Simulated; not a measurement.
# Ca on Au(100): change of the work function, part 3 of 6

Wanted: Δφ(θ) for Ca/Au(100), starting from the bridge site.

Plane-wave DFT, PBE, built-in PAW.

So far, work function, upper face (eV): step 2 (the clean slab) 5.09; step 3 (37 atoms, coverage 0.111 ML, cell 3x3) 2.85.

### Step 4. Adsorbate added, k-mesh 5×5×1, coverage 0.25 ML

System of this step: Ca/Au(100). The cell holds 17 atoms: 16 Au and 1 Ca. Cell: a = 5.770 Å, b = 5.770 Å, c = 27.254 Å, α = 90.0°, β = 90.0°, γ = 90.0°. Vacuum lies along c.

Another coverage, to see how the dipoles act on each other as their distance changes.

input.yaml

```yaml
crystal:
  lattice:
    - [5.7699913344, 0.0, 0.0]
    - [0.0, 5.7699913344, 0.0]
    - [0.0, 0.0, 27.2539945966]
  atoms:
    - { symbol: Au, position: [0.25, 0.25, 0.3302268212] }
    - { symbol: Au, position: [0.0, 0.0, 0.405078234] }
    - { symbol: Au, position: [0.25, 0.25, 0.4839278457] }
    - { symbol: Au, position: [0.0, 0.0, 0.5618505717] }
    - { symbol: Au, position: [0.25, 0.75, 0.3302268212] }
    - { symbol: Au, position: [0.0, 0.5, 0.405078234] }
    - { symbol: Au, position: [0.25, 0.75, 0.4839278457] }
    - { symbol: Au, position: [0.0, 0.5, 0.5618505717] }
    - { symbol: Au, position: [0.75, 0.25, 0.3302268212] }
    - { symbol: Au, position: [0.5, 0.0, 0.405078234] }
    - { symbol: Au, position: [0.75, 0.25, 0.4839278457] }
    - { symbol: Au, position: [0.5, 0.0, 0.5618505717] }
    - { symbol: Au, position: [0.75, 0.75, 0.3302268212] }
    - { symbol: Au, position: [0.5, 0.5, 0.405078234] }
    - { symbol: Au, position: [0.75, 0.75, 0.4839278457] }
    - { symbol: Au, position: [0.5, 0.5, 0.5618505717] }
    - { symbol: Ca, position: [0.25, 0.0, 0.6697731788] }
kpoints:
  mp_grid: { grid: [5, 5, 1] }
hamiltonian:
  xc: pbe
scf:
  occupations: { method: fermi_dirac, width: 0.1 }
  convergence: { dr2_threshold: 1.0e-08 }
efield:
  axis: 3
  dipole_correction: true
  ramp_position: 0.97
  ramp_width: 0.06
relax:
  f_tol: 0.02
  max_steps: 60
  constraints: [{ sites: [0, 1, 4, 5, 8, 9, 12, 13] }]
output:
  bader: true
  dos: { projected: true, e_range: [-8, 4] }
  write_potential: true
  write_density: true
  volumetric_format: npy
  elf: true
```

Command:

```sh
dft run input.yaml --threads 4 --pin off --max-ram 12288MiB --backend cpu --events-out ev --progress --plain --runs-dir out
```

Numbers of over 12 decimals in the logs are rounded to 6 here.

Output:

```text
[...]
Crystal: 17 atoms, lattice volume = 907.362 Å³
Basis set: ecut = 420 eV, 17815 PW (Γ), exchange–correlation on 80×80×384 points (8 copies of the dense FFT grid, shifted against one another)
Bands: 189, of which v1, the nominal top of the filled ones, is band 157 counted from 1 (156 counted from 0)
Symmetry: 4 space group operations
[...]
k-points: 9 of 25
[...]
SCF iter   1: F=—  HF=-212203.121066 eV  |F-HF|=—  |Δ(HF+E_count)|=         —  Δρ=5.10e-3  dr2=7.40e0  ethr=1.77e-3  p=0.521 e·Å  D=1.04e-1 V/Å  ΔV_dip=-2.83 eV  dr2_dipole=1.77e0  V_vac-E_F(+/−)=1.90/4.73 eV  ⟨swp⟩=9.4  Hψ=7720  notcnv=0  defer=64
[...]
SCF iter  12: F=-212202.694564 eV  HF=-212202.694564 eV  |F-HF|=1.37e-9  |Δ(HF+E_count)|=   1.81e-8  Δρ=5.22e-7  dr2=5.91e-9  ethr=3.18e-12  p=0.397 e·Å  D=7.92e-2 V/Å  ΔV_dip=-2.16 eV  dr2_dipole=1.86e-11  V_vac-E_F(+/−)=2.90/5.06 eV  ⟨swp⟩=17.1  Hψ=12454  notcnv=0
SCF 1 converged in 12 iterations: F = -212202.694564 eV  dr2 = 5.91e-9
[...]
relax step   1: F+E_penalty+E_count = -212202.69456412 eV  Δ(F+E_penalty+E_count) = +0.000e0 eV  max|allowed force component| = 1.446e0 eV/Å  Δτ_max = 0.0000 Å  (12 SCF iters, accepted)
[...]
SCF iter  11: F=-212203.022866 eV  HF=-212203.022866 eV  |F-HF|=8.15e-10  |Δ(HF+E_count)|=   1.22e-8  Δρ=4.02e-7  dr2=3.95e-9  ethr=3.18e-12  p=0.431 e·Å  D=8.59e-2 V/Å  ΔV_dip=-2.34 eV  dr2_dipole=6.56e-10  V_vac-E_F(+/−)=2.72/5.06 eV  ⟨swp⟩=15.0  Hψ=12525  notcnv=0
SCF 2 converged in 11 iterations: F = -212203.022866 eV  dr2 = 3.95e-9
relax step   2: F+E_penalty+E_count = -212203.02286572 eV  Δ(F+E_penalty+E_count) = -3.283e-1 eV  max|allowed force component| = 1.398e0 eV/Å  Δτ_max = 0.1948 Å  (11 SCF iters, accepted)
SCF iter   1: F=—  HF=-212203.318988 eV  |F-HF|=—  |Δ(HF+E_count)|=         —  Δρ=2.28e-3  dr2=1.09e-1  ethr=3.24e-4  p=0.431 e·Å  D=8.59e-2 V/Å  ΔV_dip=-2.34 eV  dr2_dipole=2.13e-2  V_vac-E_F(+/−)=2.71/5.05 eV  ⟨swp⟩=7.2  Hψ=6228  notcnv=0  defer=96
[...]
SCF iter  11: F=-212203.297611 eV  HF=-212203.297611 eV  |F-HF|=1.92e-9  |Δ(HF+E_count)|=   1.05e-8  Δρ=2.41e-7  dr2=1.54e-9  ethr=3.18e-12  p=0.473 e·Å  D=9.43e-2 V/Å  ΔV_dip=-2.57 eV  dr2_dipole=1.61e-10  V_vac-E_F(+/−)=2.48/5.05 eV  ⟨swp⟩=14.4  Hψ=11854  notcnv=0
SCF 3 converged in 11 iterations: F = -212203.297611 eV  dr2 = 1.54e-9
relax step   3: F+E_penalty+E_count = -212203.29761052 eV  Δ(F+E_penalty+E_count) = -2.747e-1 eV  max|allowed force component| = 8.899e-1 eV/Å  Δτ_max = 0.1952 Å  (11 SCF iters, accepted)
[...]
relax step   4: F+E_penalty+E_count = -212203.41519528 eV  Δ(F+E_penalty+E_count) = -1.176e-1 eV  max|allowed force component| = 2.019e-1 eV/Å  Δτ_max = 0.1947 Å  (10 SCF iters, accepted)
[...]
relax step   5: F+E_penalty+E_count = -212203.46930442 eV  Δ(F+E_penalty+E_count) = -5.411e-2 eV  max|allowed force component| = 2.520e-1 eV/Å  Δτ_max = 0.2000 Å  (12 SCF iters, accepted)
SCF iter   1: F=—  HF=-212203.477906 eV  |F-HF|=—  |Δ(HF+E_count)|=         —  Δρ=7.21e-4  dr2=3.51e-3  ethr=1.39e-5  p=0.542 e·Å  D=1.08e-1 V/Å  ΔV_dip=-2.94 eV  dr2_dipole=2.17e-5  V_vac-E_F(+/−)=2.10/5.05 eV  ⟨swp⟩=3.1  Hψ=3876  notcnv=0  defer=111
[...]
SCF iter   8: F=-212203.477042 eV  HF=-212203.477042 eV  |F-HF|=1.18e-8  |Δ(HF+E_count)|=   1.45e-8  Δρ=5.93e-7  dr2=6.49e-9  ethr=3.18e-12  p=0.539 e·Å  D=1.08e-1 V/Å  ΔV_dip=-2.93 eV  dr2_dipole=3.25e-10  V_vac-E_F(+/−)=2.12/5.05 eV  ⟨swp⟩=13.8  Hψ=13368  notcnv=0
SCF 6 converged in 8 iterations: F = -212203.477042 eV  dr2 = 6.49e-9
relax step   6: F+E_penalty+E_count = -212203.47704236 eV  Δ(F+E_penalty+E_count) = -7.738e-3 eV  max|allowed force component| = 1.053e-2 eV/Å  Δτ_max = 0.0262 Å  (8 SCF iters, accepted)
[...]
SCF converged after 8 iterations
Free energy (F): -212203.477042 eV
[...]
Internal energy: -212203.238478 eV  (E = F + TS)
E sigma→0 (E₀):  -212203.357760 eV
Entropy (-TS):   -0.238564 eV (-14.033 meV/atom)
Fermi energy:    4.087438 eV
Dipole field:    D = 0.107547 V/Å  (p = 0.539281 e·Å, saw-weighted, corrected)
Work function:   Φ+ = 2.1168 eV   Φ− = 5.0479 eV
[...]
--- Forces (eV/Å), atoms counted from 1 ---
  atom   1  Au     0.00000000    -0.00573711    -0.33241800
  atom   2  Au     0.01333786     0.00000000     0.36250375
  atom   3  Au     0.00000000     0.00334792     0.00003591
  atom   4  Au     0.00149118     0.00000000    -0.00416401
  atom   5  Au     0.00000000     0.00573711    -0.33241800
  atom   6  Au     0.09011893     0.00000000     0.31248960
  atom   7  Au     0.00000000    -0.00334792     0.00003591
  atom   8  Au     0.00311910     0.00000000    -0.00208805
  atom   9  Au     0.00000000    -0.01701939    -0.35039308
  atom  10  Au    -0.01333786     0.00000000     0.36250375
  atom  11  Au     0.00000000     0.00148094     0.01052799
  atom  12  Au    -0.00149118     0.00000000    -0.00416401
  atom  13  Au     0.00000000     0.01701939    -0.35039308
  atom  14  Au    -0.09011893     0.00000000     0.31248960
  atom  15  Au     0.00000000    -0.00148094     0.01052799
  atom  16  Au    -0.00311910     0.00000000    -0.00208805
  atom  17  Ca     0.00000000     0.00000000     0.00692950
  max |Σ_I F_I| component: 8.23e-5 eV/Å
--- Band table (eV; the first three rows and the last of 9) ---
  k-point 0: bands = [... 153 lower, 3.8271, 3.8516, 3.8695, 4.0281, 4.0282, 4.2497, 4.2498, 4.2706, ... 28 higher]
  k-point 1: bands = [... 153 lower, 3.1047, 3.7811, 4.1167, 4.1807, 4.3235, 4.5470, 4.6485, 5.3102, ... 28 higher]
  k-point 2: bands = [... 153 lower, 2.7918, 3.9659, 4.5189, 4.5400, 4.8395, 4.9402, 5.0095, 5.1148, ... 28 higher]
  k-point 8: bands = [... 153 lower, 2.3799, 2.4011, 3.0179, 3.0792, 3.7186, 3.8287, 4.5475, 4.7921, ... 28 higher]
--- Relaxed structure (6 steps of the walk, 6 accepted, 0 SCFs on fresh bases) ---
  F+E_penalty+E_count = -212203.47704236 eV   max|allowed force component| = 1.053e-2 eV/Å
  atoms:
    - { symbol: Au, position: [0.250000, 0.250000, 0.330227] }
    - { symbol: Au, position: [0.0, 0.0, 0.405078] }
    - { symbol: Au, position: [0.250000, 0.254800, 0.484289] }
    - { symbol: Au, position: [-0.011184, 0.0, 0.558780] }
    - { symbol: Au, position: [0.250000, 0.750000, 0.330227] }
    - { symbol: Au, position: [0.0, 0.500000, 0.405078] }
    - { symbol: Au, position: [0.250000, 0.745200, 0.484289] }
    - { symbol: Au, position: [0.00244084, 0.500000, 0.572295] }
    - { symbol: Au, position: [0.750000, 0.250000, 0.330227] }
    - { symbol: Au, position: [0.500000, 0.0, 0.405078] }
    - { symbol: Au, position: [0.750000, 0.257295, 0.483014] }
    - { symbol: Au, position: [0.511184, 0.0, 0.558780] }
    - { symbol: Au, position: [0.750000, 0.750000, 0.330227] }
    - { symbol: Au, position: [0.500000, 0.500000, 0.405078] }
    - { symbol: Au, position: [0.750000, 0.742705, 0.483014] }
    - { symbol: Au, position: [0.497559, 0.500000, 0.572295] }
    - { symbol: Ca, position: [0.250000, 0.0, 0.641601] }
--- Bader charges: 17 sites ---
  site symbol  charge [e]  shift [e]
     0     Au     -0.0377     0.0000
     1     Au      0.0445     0.0000
     2     Au      0.0056     0.0000
     3     Au     -0.3275     0.0001
     4     Au     -0.0377     0.0000
     5     Au      0.0386     0.0000
     6     Au      0.0056     0.0000
     7     Au     -0.2798     0.0000
     8     Au     -0.0345     0.0000
     9     Au      0.0445     0.0000
    10     Au     -0.0080     0.0000
    11     Au     -0.3275     0.0001
    12     Au     -0.0345     0.0000
    13     Au      0.0386     0.0000
    14     Au     -0.0080     0.0000
    15     Au     -0.2799     0.0000
    16     Ca      1.1976     0.0002
  estimated error of the sums over rays = 3.9e-4 e
```

Wall time 7.5 min (4 threads of Intel Xeon Platinum 8259CL at 2.50GHz (Skylake/Cascade Lake), shared host); peak memory 4.1 GiB.

Step by step:

```tsv
step	energy less that of the first step (eV)	largest force component (eV/Å)
1	0.0000	1.4464
2	-0.3283	1.3978
3	-0.6030	0.8899
4	-0.7206	0.2019
5	-0.7747	0.2520
6	-0.7825	0.0105
```

The run keeps the 4 symmetry operations that it works with, so distortions that break them were not tested.

The atoms that moved most (Å):

```tsv
atom	dx	dy	dz	length
Ca17	0.000	0.000	-0.768	0.768
Au8	0.014	0.000	0.285	0.285
Au16	-0.014	0.000	0.285	0.285
Au12	0.065	0.000	-0.084	0.106
Au4	-0.065	0.000	-0.084	0.106
Au11	0.000	0.042	-0.025	0.049
Au15	0.000	-0.042	-0.025	0.049
Au3	0.000	0.028	0.010	0.029
```

Final coordinates:

```
Au Ca
1.0
     5.76999    0.00000    0.00000
     0.00000    5.76999    0.00000
     0.00000    0.00000   27.25399
Au Ca
16 1
Cartesian
  1.4425 1.4425 9.0000
  0.0000 0.0000 11.0400
  1.4425 1.4702 13.1988
  -0.0645 0.0000 15.2290
  1.4425 4.3275 9.0000
  0.0000 2.8850 11.0400
  1.4425 4.2998 13.1988
  0.0141 2.8850 15.5973
  4.3275 1.4425 9.0000
  2.8850 0.0000 11.0400
  4.3275 1.4846 13.1641
  2.9495 0.0000 15.2290
  4.3275 4.3275 9.0000
  2.8850 2.8850 11.0400
  4.3275 4.2854 13.1641
  2.8709 2.8850 15.5973
  1.4425 0.0000 17.4862
```

This step gave:

- energy at zero smearing: -212203.3578 eV
- work function, upper face: 2.117 eV
- work function, lower face: 5.048 eV
- dipole along the normal: 0.5393 e·Å
- step between the vacuum levels: -2.931 eV

The density of states has structure finer than the step of the table below, so its rows give means over 0.25 eV, whole bins alone (the curve runs from -8 to 1.98 eV). Peaks (eV: height): -5.230: 57.7, -4.510: 52.2, -4.360: 51.7, -4.090: 62.3, -3.850: 61.1, -2.770: 51.7, -1.950: 53.4.

Table of density of states by energy, zero at the Fermi level; means over each step:

```tsv
energy (eV)	density of states (states/eV a cell)
-7.75	0.943
-7.50	1.84
-7.25	5.65
-7.00	2.76
-6.75	10.5
-6.50	10.4
-6.25	19.5
-6.00	29.5
-5.75	28.5
-5.50	26.3
-5.25	24.2
-5.00	29.4
-4.75	34.9
-4.50	32.7
-4.25	40.0
-4.00	35.1
-3.75	41.1
-3.50	33.6
-3.25	34.8
-3.00	36.1
-2.75	45.2
-2.50	45.6
-2.25	37.0
-2.00	38.3
-1.75	16.9
-1.50	8.84
-1.25	5.66
-1.00	5.11
-0.75	4.25
-0.50	3.79
-0.25	5.40
0.00	8.15
0.25	7.55
0.50	5.69
0.75	6.96
1.00	5.41
1.25	8.04
1.50	8.21
1.75	10.9
```

Projected DOS per atom over height of the atomic layer and energy from the Fermi level. Layers: Au4 Au4 Au4 Au4 Ca from below.

Ten even steps from '_' (0.00 states/eV) to '@' (3.26 states/eV), each cell a mean:
```
__________
__________
________::
________..
..__..__..
________..
________..
........__
****==::__
@@##**##__
@@++%%@@__
%%==**@@__
##====%%__
##%%##%%__
==**####__
==++++**__
--++++++__
--%%++--__
..==--..__
__....____
__________
__________
```
Columns: height of the atomic layer (Å) from 9 to 17.5; rows upwards: energy from the Fermi level (eV) from -7.96 to 1.95.

ELF in the ca plane at fractional y = 0.000, with atoms of Au and Ca within 0.2 Å of it. It is the smooth field of the valence electrons, not physical close to the nuclei.

Ten even steps from '0' (0.00) to '9' (0.84), each cell a mean:
```
11123567753211124677654421001122211000000000
12222356542211123566543332111111000000000000
22222233322222222333332221100000000000000000
22222222222222222223322111000000000000000000
22222233322222222334332221100000000000000000
12222356542211123566543331111111000000000000
11123567753211124677654421001122211000000000
11123578763211124688654210000134432100000000
11122466653211123566543245420135654210000000
22222344432222222344432699961025765320000000
22222222222222222223323999982015776421000000
22222222222222222223323999982015776421000000
22222344432222222344432699961025765320000000
11122466653211123566543145420135654210000000
11123578763211124688654200000134432100000000
```
Columns run along c (16.0 Å, from fractional 0.31 to 0.90 of the cell), rows up along a (5.8 Å). Atoms in or near the plane, at fractional coordinates: Au at (0.41, 0.00), Au at (0.56, 0.99), Au at (0.41, 0.50), Au at (0.56, 0.51), Ca at (0.64, 0.25).

Electrostatic potential energy in the ca plane at fractional y = 0.000, with atoms of Au and Ca within 0.2 Å of it. With pseudopotentials it is smooth inside the atoms' cores, unlike the true potential.

Ten even steps from '0' (-46 eV) to '9' (8 eV), each cell a mean:
```
99998400037999996100059999999999999999999999
99999731369999998411489999999999999999999999
99999987899999999877899999999999999999999999
99999999999999999999999999999999999999999999
99999987789999999866899999999999999999999999
99999731268999998411479999999999999999999999
99998400037999996100159999999999999999999999
99998300027999996100058988899999999999999999
99998510148999997310378876788999999999999999
99999864589999999766788521478999999999999999
99999998999999999999987200158999999999999999
99999998999999999999987200158999999999999999
99999864589999999766788521478999999999999999
99998510048999997300378876788999999999999999
99998300027999996000058988899999999999999999
```
Columns run along c (16.0 Å, from fractional 0.31 to 0.90 of the cell; values clipped at the 3rd and 97th percentile), rows up along a (5.8 Å). Atoms in or near the plane, at fractional coordinates: Au at (0.41, 0.00), Au at (0.56, 0.99), Au at (0.41, 0.50), Au at (0.56, 0.51), Ca at (0.64, 0.25).

Valence density in the ca plane at fractional y = 0.000, with atoms of Au and Ca within 0.2 Å of it. It is the smooth field of the valence electrons, not physical close to the nuclei.

Ten steps, logarithmic in the rise over the least value, from '0' (0 e/Å³) to '9' (14 e/Å³), each cell a mean:
```
01113689863111124799852100000000000000000000
11112467642111123677631000000000000000000000
12221234321112112344321000000000000000000000
12221122211122211222210000000000000000000000
12222234321112112344321000000000000000000000
11112467642111123677631000000000000000000000
01113689863111124799852100000000000000000000
01113699973111125899852110000000000000000000
11112578863111123688642233210000000000000000
11112355532111112355422466530000000000000000
12221222221122211222223678741000000000000000
12221222221122211222223678741000000000000000
11112345532111112345422466520000000000000000
11112578863111123688642233210000000000000000
01113699973111125899852110000000000000000000
```
Columns run along c (16.0 Å, from fractional 0.31 to 0.90 of the cell), rows up along a (5.8 Å). Atoms in or near the plane, at fractional coordinates: Au at (0.41, 0.00), Au at (0.56, 0.99), Au at (0.41, 0.50), Au at (0.56, 0.51), Ca at (0.64, 0.25).

The relaxation took 6 steps and lowered the energy by 0.78 eV; the largest force on the free atoms ends at 0.011 eV/Å.

By hand: a sheet of dipoles makes a step −p/(ε₀A) in the electron's potential. With e/ε₀ = 180.95 V·Å, p = 0.5393 e·Å and A = 33.29 Å², that is −180.95 × (0.5393) / 33.29 = -2.931 eV, and the two vacuum levels of the run differ by -2.931 eV.

The covered face has 2.12 eV, -2.97 eV against the clean one; the bare back face has moved by +0.00 eV, a measure of how thin the slab is.

### Step 5. Adsorbate added, k-mesh 5×5×1, coverage 0.5 ML

System of this step: Ca/Au(100). The cell holds 18 atoms: 16 Au and 2 Ca. Its edges and angles: a = 5.770 Å, b = 5.770 Å, c = 27.254 Å, α = 90.0°, β = 90.0°, γ = 90.0°. Vacuum lies along c.

Another coverage, to see how the dipoles act on each other as their distance changes.

input.yaml: that of step 4 with these lines changed.

```diff
@@ -23,2 +23,3 @@
     - { symbol: Ca, position: [0.25, 0.0, 0.6697731788] }
+    - { symbol: Ca, position: [0.75, 0.5, 0.6697731788] }
 kpoints:
@@ -45,2 +46 @@
   volumetric_format: npy
-  elf: true
```

Output:

```text
[...]
Crystal: 18 atoms, lattice volume = 907.362 Å³
Basis set: ecut = 420 eV, 17815 PW (Γ), exchange–correlation on 80×80×384 points (8 copies of the dense FFT grid, shifted against one another)
Bands: 195, of which v1, the nominal top of the filled ones, is band 162 counted from 1 (161 counted from 0)
Symmetry: 8 space group operations
[...]
2     Au     -0.0116     0.0000
     3     Au     -0.4312     0.0000
     4     Au     -0.0366     0.0000
     5     Au      0.0418     0.0000
     6     Au     -0.0116     0.0000
     7     Au     -0.4312     0.0000
[...]
14     Au     -0.0116     0.0000
    15     Au     -0.4312     0.0000
    16     Ca      0.8753     0.0000
    17     Ca      0.8753     0.0000
  estimated error of the sums over rays = 4.2e-4 e
[key lines of the parts left out:]
SCF converged after 10 iterations
Free energy (F): -214021.116258 eV
Fermi energy:    4.187687 eV
Dipole field:    D = 0.072204 V/Å  (p = 0.362061 e·Å, saw-weighted, corrected)
Work function:   Φ+ = 3.1195 eV   Φ− = 5.0874 eV
```

The job ended after 6.7 min (4 threads; peak memory 4.2 GiB).

Relaxation path:

```tsv
step	energy less that of the first step (eV)	largest force component (eV/Å)
1	0.0000	0.9851
2	-0.4318	0.8389
3	-0.7160	0.2383
4	-0.7394	0.2048
5	-0.7509	0.0079
```

The run keeps the 8 symmetry operations that it works with, so distortions that break them were not tested.

The atoms that moved most (Å):

```tsv
atom	dx	dy	dz	length
Ca18	0.000	0.000	-0.491	0.491
Ca17	0.000	0.000	-0.491	0.491
Au12	0.047	0.000	0.074	0.087
Au4	-0.047	0.000	0.074	0.087
Au8	0.047	0.000	0.074	0.087
Au16	-0.047	0.000	0.074	0.087
Au7	0.000	0.010	-0.010	0.014
Au11	0.000	0.010	-0.010	0.014
```

Running mean over 2.04 Å of the planar mean; the ramp of the sawtooth is left out. Electron's electrostatic potential energy less the Fermi level against z:

z (Å), electron's electrostatic potential energy less the Fermi level (eV) and a bar from the least value:
```
        4       5.09 ##############################
        5       5.08 ##############################
        6       5.05 ##############################
        7       4.43 #############################
        8      -1.96 ###############
        9      -7.95 #
       10      -8.51 
       11      -8.56 
       12      -7.77 ##
       13      -8.31 #
       14      -7.31 ###
       15      -7.90 #
       16      -6.46 #####
       17      -3.03 ############
       18      -3.78 ###########
       19      -0.39 ##################
       20       2.34 ########################
       21       2.97 #########################
       22       3.09 ##########################
       23       3.12 ##########################
       24       3.12 ##########################
```

The relaxation took 5 steps and lowered the energy by 0.75 eV; the largest force on the free atoms ends at 0.0079 eV/Å.

The covered face has 3.12 eV, -1.97 eV against the clean one; the bare back face has moved by +0.04 eV, a measure of how thin the slab is.

### Step 6. Work function against coverage

This step: plane-wave DFT, PBE, built-in PAW; work function against coverage.

The runs are now put side by side.

This step gave:

| Item | Value |
| --- | --- |
| work function of the clean face | 5.091 eV |
| largest change of the work function | -2.974 eV |

The work function of the covered face by coverage:

```tsv
coverage (adsorbates/nm²)	work function of the covered face (eV)
0.00	5.09
1.33	2.85
3.00	2.12
6.01	3.12
```

The dipole per adsorbate comes from the change of the cell's dipole. Coverage, by row:

```tsv
coverage (1/nm²)	coverage (ML)	work function (eV)	change (eV)	dipole per adsorbate, positive end outwards (debye)	mean height of the added atoms over the highest substrate atom (Å)
1.335	0.1111	2.852	-2.239	4.494	2.039
3.004	0.25	2.117	-2.974	2.63	1.889
6.007	0.5	3.12	-1.971	0.889	2.376
```

(Part 3 of 6 ends here.)

[Logs are printed without paths, hosts, clocks, repeated set-up lines and the standing remarks that a program may print on its own settings, such as how far it seeks lower states.]

[Hosts, paths, dates, database ids (printed as entryN), source tags and the programs' standing remarks are cut or masked in the printed files.]

[Maps of the electrostatic potential energy from the program leave out the sawtooth potential of an applied field or a dipole correction, so their vacuum need not be flat; planar profiles and work functions include it.]

[The density of states shown here was stored with 400 of the rows of the run's finer table, so its peaks can read low, often by over a quarter, or be missed, and its means over a window can be off by a tenth or more.]
